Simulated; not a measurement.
# BiB (model cell, started as CsCl type): phonon inputs changed, part 2 of 2

Which inputs matter for the phonons of BiB (model cell, started as CsCl type), and which break the run?

DFT r2SCAN, scalar-relativistic, plane waves, PAW.

So far, highest frequency on the path or at a solved wavevector (cm⁻¹): step 3 (the dispersion) 244.

The structure was built from a prototype and need not be the compound's stable phase.

**5. Test: listed wavevectors**

The change under test: listed wavevectors. Wavevectors can be solved one by one, with no interpolation.

input.yaml reads:

```yaml
crystal:
  lattice:
    - [3.3489211864, 0.0, 0.0]
    - [0.0, 3.3489211864, 0.0]
    - [0.0, 0.0, 3.3489211864]
  atoms:
    - { symbol: B, position: [0.0, 0.0, 0.0] }
    - { symbol: Bi, position: [0.5, 0.5, 0.5] }
kpoints:
  mp_grid: { grid: [12, 12, 12] }
hamiltonian:
  xc: r2scan
scf:
  occupations: { method: methfessel_paxton, width: 0.2 }
output:
  eigenvalues: true
phonons:
  method: dfpt
  qpoints: [[0.5, 0, 0], [0.5, 0.5, 0], [0.25, 0, 0]]
```

Started as:

```sh
dft run input.yaml --threads 4 --pin off --max-ram 7168MiB --backend cpu --events-out ev --progress --plain --runs-dir out
```

Numbers of over 12 decimals in the logs are rounded to 6 here.

Log:

```text
Engine: dft, aarch64-unknown-linux-gnu
Pseudopotentials: kind: paw
Pseudopotential: B, paw, valence charge 3, recommended cutoff 500 eV (meta_gga), B.paw
Pseudopotential: Bi, paw, valence charge 15, recommended cutoff 500 eV (meta_gga), Bi.paw
Functional definition: r2SCAN
  parameter k0 = 0.174
  parameter k1 = 0.065
  parameter a1 = 4.9479
  exchange = r2scan_x(k0 = k0, k1 = k1, a1 = a1)
  correlation = r2scan_c
Crystal: 2 atoms, lattice volume = 37.559 Å³
Basis set: ecut = 500 eV, 949 PW (Γ), exchange–correlation on 125×125×125 points (125 copies of the dense FFT grid, shifted against one another)
Bands: 13, of which v1, the nominal top of the filled ones, is band 9 counted from 1 (8 counted from 0)
Symmetry: 48 space group operations
k-points: 196 of 1728 (irreducible under 8 space group operations, time reversal used)
Non-local potential: B, projectors of the file, l = 0: 2, l = 1: 2, l = 2: 1
Non-local potential: Bi, projectors of the file, l = 0: 2, l = 1: 2, l = 2: 2, l = 3: 2
PAW form: soft (Blöchl's): semilocal exchange-correlation on the pseudo side does not see the compensation charge
PAW frozen core: B, regenerated for the run's functional (the file was generated under x = pbe(κ = 0.804, μ = 0.219515), c = pbe(β = 0.066725))
PAW frozen core: Bi, regenerated for the run's functional (the file was generated under x = pbe(κ = 0.804, μ = 0.219515), c = pbe(β = 0.066725))
PAW one-centre angular grid: B, 302 points (default); XC on 160 Gauss nodes
PAW one-centre angular grid: Bi, 590 points (default); XC on 160 Gauss nodes
Initial density: superposition of atomic densities (neutral atoms: chi_scale 0, normalization atom), corrected by the library's trained network
Initial wavefunctions: pseudopotential atomic-orbital guess
Functional: x = r2scan, c = r2scan; τ floored in thin density (d = 2e-4 eV/Å³)
SCF iter   1: F=—  HF=-12564.174462 eV  |F-HF|=—  |Δ(HF+E_count)|=         —  Δρ=4.57e-3  dr2=1.08e-2  dr2_τ=8.09e-3  ethr=1.77e-3  ⟨swp⟩=4.9  Hψ=29674  notcnv=0  defer=8
automatic band count: the SCF goes on with 17 bands, as 13 were too few: the levels above may hold too much charge
preconditioner: auto → none  [metal: Δε(μ)=0.018 eV  Ē_g=24.255 eV  σ=0.200 eV  W_gap=0.08  n_scr=6 (ndim 8)  ℏωp=25.7 eV  f_vac=0.000  D(μ)=0.87/eV (n_scr^D=6)  sad-step TF]
SCF iter   2: F=—  HF=-12564.195208 eV  |F-HF|=—  |Δ(HF+E_count)|=   2.07e-2  S|Δr|=    0.00e0  Δρ=2.17e-3  dr2=2.00e-3  dr2_τ=6.51e-5  ethr=6.00e-5  ⟨swp⟩=2.1  Hψ=5986  notcnv=0  defer=36
SCF iter   3: F=—  HF=-12564.196113 eV  |F-HF|=—  |Δ(HF+E_count)|=   9.05e-4  S|Δr|=    0.00e0  Δρ=4.20e-4  dr2=3.70e-5  dr2_τ=2.42e-6  ethr=1.11e-5  ⟨swp⟩=2.7  Hψ=4375  notcnv=0  defer=36
SCF iter   4: F=—  HF=-12564.196177 eV  |F-HF|=—  |Δ(HF+E_count)|=   6.44e-5  S|Δr|=    0.00e0  Δρ=8.84e-5  dr2=2.35e-6  dr2_τ=9.93e-8  ethr=2.06e-7  ⟨swp⟩=2.9  Hψ=4644  notcnv=0  defer=36
SCF iter   5: F=—  HF=-12564.196190 eV  |F-HF|=—  |Δ(HF+E_count)|=   1.29e-5  S|Δr|=    0.00e0  Δρ=3.17e-5  dr2=2.59e-7  dr2_τ=1.07e-8  ethr=1.31e-8  ⟨swp⟩=2.0  Hψ=3651  notcnv=0  defer=36
SCF iter   6: F=—  HF=-12564.196183 eV  |F-HF|=—  |Δ(HF+E_count)|=   7.37e-6  S|Δr|=    0.00e0  Δρ=1.12e-5  dr2=4.34e-8  dr2_τ=6.12e-10  ethr=1.44e-9  ⟨swp⟩=2.0  Hψ=3650  notcnv=0  defer=36
SCF iter   7: F=—  HF=-12564.196183 eV  |F-HF|=—  |Δ(HF+E_count)|=   1.08e-7  S|Δr|=    0.00e0  Δρ=9.15e-7  dr2=2.39e-10  dr2_τ=1.16e-11  ethr=2.41e-10  ⟨swp⟩=2.3  Hψ=4001  notcnv=0  defer=36
SCF iter   8: F=-12564.196183 eV  HF=-12564.196183 eV  |F-HF|=3.64e-12  |Δ(HF+E_count)|=  1.09e-10  S|Δr|=    0.00e0  Δρ=1.28e-7  dr2=4.84e-12  dr2_τ=1.32e-13  ethr=1.00e-12  ⟨swp⟩=10.1  Hψ=21116  notcnv=0
SCF 1 converged in 8 iterations: F = -12564.196183 eV  dr2 = 4.84e-12
[...]
DFPT response loops at Γ: preconditioner auto → Kerker (q_TF=auto, 2.414 Å⁻¹) (partly filled bands, converged f_vac=0.000); β = 1.00, the filter's whole step (`scf.mixing.beta` (0.50) is not read by the response loops under this deck's `scf.mixing.preconditioner`; to damp them name `kerker` or `kerker_dos`, under which they read `scf.mixing.beta`, and type it under 1.00, their step now; both keys bind the ground state too); Broyden in place of MSR1
NSCF: frozen V_eff on 84 k-points
WARN: eigensolver did not converge in 7 slots of this pass, the one above among them; of largest residual over every band (k=22): 1 band(s) unlocked (lowest unlocked band 16, counted from 0; max residual 3.85e-4 eV among the unlocked bands, 3.85e-4 eV over every band); of lowest unlocked band (k=6): band 16
NSCF: frozen V_eff on 686 k-points
DFPT response loops at q = (0.5, 0, 0) (fractional): mixed as the last ones told, above
NSCF: frozen V_eff on 686 k-points
DFPT response loops at q = (0.5, 0.5, 0) (fractional): mixed as the last ones told, above
NSCF: frozen V_eff on 1176 k-points
DFPT response loops at q = (0.25, 0, 0) (fractional): mixed as the last ones told, above
```

The job ended after 4 min (4 threads of Arm Neoverse V1, shared host; peak memory 1.6 GiB).

The run was cut off at the time limit after its SCF cycle had converged; no result of it is taken.

**6. Test: cold smearing 0.2 eV**

The change under test: cold smearing 0.2 eV. Smearing changes how the states near the Fermi level or the gap screen a displacement. Against the base run the input also has a 2×2×2 q mesh.

input.yaml, the sections that differ from step 5:

```yaml
scf:
  occupations: { method: cold, width: 0.2 }
phonons:
  method: dfpt
  qmesh: [2, 2, 2]
  temperatures: { t_max: 1000, t_step: 50 }
  qpath:
    path:
      - [[0.0, 0.0, 0.0], [0.0, 0.5, 0.0], [0.5, 0.5, 0.0], [0.0, 0.0, 0.0], [0.5, 0.5, 0.5], [0.0, 0.5, 0.0]]
      - [[0.5, 0.5, 0.5], [0.5, 0.5, 0.0]]
    npoints: 10
# crystal, kpoints, hamiltonian, output: as in step 5
```

Log:

```text
[...]
Crystal: 2 atoms, lattice volume = 37.559 Å³
Basis set: ecut = 500 eV, 949 PW (Γ), exchange–correlation on 125×125×125 points (125 copies of the dense FFT grid, shifted against one another)
Bands: 13, of which v1, the nominal top of the filled ones, is band 9 counted from 1 (8 counted from 0)
Symmetry: 48 space group operations
k-points: 196 of 1728 (irreducible under 8 space group operations, time reversal used)
[...]
SCF iter   1: F=—  HF=-12564.175260 eV  |F-HF|=—  |Δ(HF+E_count)|=         —  Δρ=4.62e-3  dr2=1.14e-2  dr2_τ=8.01e-3  ethr=1.77e-3  ⟨swp⟩=4.9  Hψ=29674  notcnv=0  defer=8
[...]
SCF iter   8: F=-12564.197072 eV  HF=-12564.197072 eV  |F-HF|=5.46e-12  |Δ(HF+E_count)|=  1.27e-11  S|Δr|=    0.00e0  Δρ=1.30e-7  dr2=5.11e-12  dr2_τ=1.28e-13  ethr=1.00e-12  ⟨swp⟩=12.1  Hψ=20114  notcnv=0
SCF 1 converged in 8 iterations: F = -12564.197072 eV  dr2 = 5.11e-12
[...]
Basis set: ecut = 500 eV, 949 PW (Γ), exchange–correlation on 100×100×100 points (64 copies of the dense FFT grid, shifted against one another)
k-points: 84 of 1728
[...]
SCF iter   3: F=-12564.197070 eV  HF=-12564.197070 eV  |F-HF|=9.09e-12  |Δ(HF+E_count)|=  1.82e-12  S|Δr|=    0.00e0  Δρ=1.77e-7  dr2=8.27e-12  dr2_τ=4.39e-13  ethr=1.00e-12  ⟨swp⟩=3.0  Hψ=3715  notcnv=0
SCF 2 converged in 3 iterations: F = -12564.197070 eV  dr2 = 8.27e-12
[...]
SCF converged after 8 iterations
[...]
Free energy (F): -12564.197072 eV
[...]
Internal energy: -12564.195296 eV  (E = F + TS)
E sigma→0 (E₀):  -12564.196480 eV
Entropy (-TS):   -0.001776 eV (-0.888 meV/atom)
Fermi energy:    11.847632 eV
[...]
--- Band table (eV; the first three rows and the last of 196) ---
  k-point 0: bands = [... 5 lower, -2.9641, 9.1683, 11.0419, 11.0419, 11.0419, 18.0378, 18.0378, 20.1500, ... 4 higher]
  k-point 1: bands = [... 5 lower, -2.8706, 8.5395, 11.1477, 11.1477, 11.2945, 18.1081, 18.3564, 19.9138, ... 4 higher]
  k-point 2: bands = [... 5 lower, -2.5928, 7.2332, 11.4614, 11.4614, 11.7060, 18.2285, 18.3191, 19.2396, ... 4 higher]
  k-point 195: bands = [... 5 lower, 3.2688, 7.3286, 9.4994, 9.4994, 9.4994, 10.6261, 10.6261, 10.6261, ... 4 higher]
[...]
ASR residual: 2.294e-4 → 0.000e0 eV/Å²; symmetrization residual: 3.265e-6 eV/Å²
  ASR residual per site (eV/Å²): 2.29e-4 1.63e-4
  Γ frequencies (cm⁻¹): -155.57 -155.57 -155.57 0.00 0.00 0.00
--- Phonons (arbitrary-q DFPT): 4 irreducible q on the 2×2×2 mesh ---
[...]
interpolated dispersion: 62 rows × 6 modes
[...]
```

Wall time 3.5 min (4 threads); peak memory 1.3 GiB; 14 min of CPU time.

This step gave:

```
sum-rule residual before enforcement                    : 2.29e-4 eV/Å²
lowest frequency on the path                            : -262.7 cm⁻¹
highest frequency on the path or at a solved wavevector : 242.1 cm⁻¹
highest optical mode at the zone centre (no LO-TO term) : -155.6 cm⁻¹
lowest optical zone-centre mode                         : -155.6 cm⁻¹
lowest mode on the q mesh (acoustic modes at Γ apart)   : -262.7 cm⁻¹
```

Frequencies (cm⁻¹) solved at each irreducible wavevector; negative means imaginary. Frequencies by wavevector, by row:

| q in reciprocal lattice units | star | mode 1 | mode 2 | mode 3 | mode 4 | mode 5 | mode 6 |
| --- | --- | --- | --- | --- | --- | --- | --- |
| 0 0 0 | 1 | -155.6 | -155.6 | -155.6 | 0 | 0 | 0 |
| 0 0 -0.5 | 3 | -35.2 | -35.2 | 75.8 | 75.8 | 82.8 | 112.6 |
| 0 -0.5 -0.5 | 3 | -262.7 | -196.6 | -196.6 | -72.7 | 87.2 | 87.2 |
| -0.5 -0.5 -0.5 | 1 | 98 | 98 | 98 | 242.1 | 242.1 | 242.1 |

Patterns of degenerate modes are one choice out of their space. The modes at Γ (shares of kinetic energy by element, %) (negative means imaginary):

```csv
mode,frequency (cm⁻¹),symmetry,B %,Bi %
1,-155.6,T1u,95,5
2,-155.6,T1u,95,5
3,-155.6,T1u,95,5
4,0.0,acoustic,5,95
5,0.0,acoustic,5,95
6,0.0,acoustic,5,95
```

With cold smearing 0.2 eV the modes at Γ move by up to 26.6 cm⁻¹.

**7. Outcome**

| Property | Result |
| --- | --- |
| highest optical mode at the zone centre (no LO-TO term), base | -129 cm⁻¹ |
| lowest optical zone-centre mode, base | -129 cm⁻¹ |
| highest optical mode at the zone centre (no LO-TO term), cold smearing 0.2 eV | -156 cm⁻¹ |
| lowest optical zone-centre mode, cold smearing 0.2 eV | -156 cm⁻¹ |

What this shows: Of the tests that ran, the largest move (55.9 cm⁻¹) comes with one atom moved. With one atom moved the modes at Γ move by up to 55.9 cm⁻¹, and the result is not to be trusted. With listed wavevectors the run was stopped at its time limit after 240 s, which says nothing on the setting. With cold smearing 0.2 eV the modes at Γ move by up to 26.6 cm⁻¹. The base run itself has imaginary modes: it ran to its end, but the structure is not a minimum. With no gap, or one that is small against the smearing, the frequencies hang on the k mesh and the smearing, most of all near Kohn anomalies. Spin-orbit coupling is left out, which can matter for the heavy elements here. A phonon run warned that its eigensolver left some bands unconverged in a pass. The starting cell was built on a prototype and not taken from a measurement, so the phase need not exist. These are harmonic frequencies at zero temperature: anharmonic shifts, linewidths and thermal expansion are left out.

[Logs are printed without paths, hosts, clocks, repeated set-up lines and the standing remarks that a program may print on its own settings, such as how far it seeks lower states.]

[Hosts, paths, dates, database ids (printed as entryN), source tags and the programs' standing remarks are cut or masked in the printed files.]
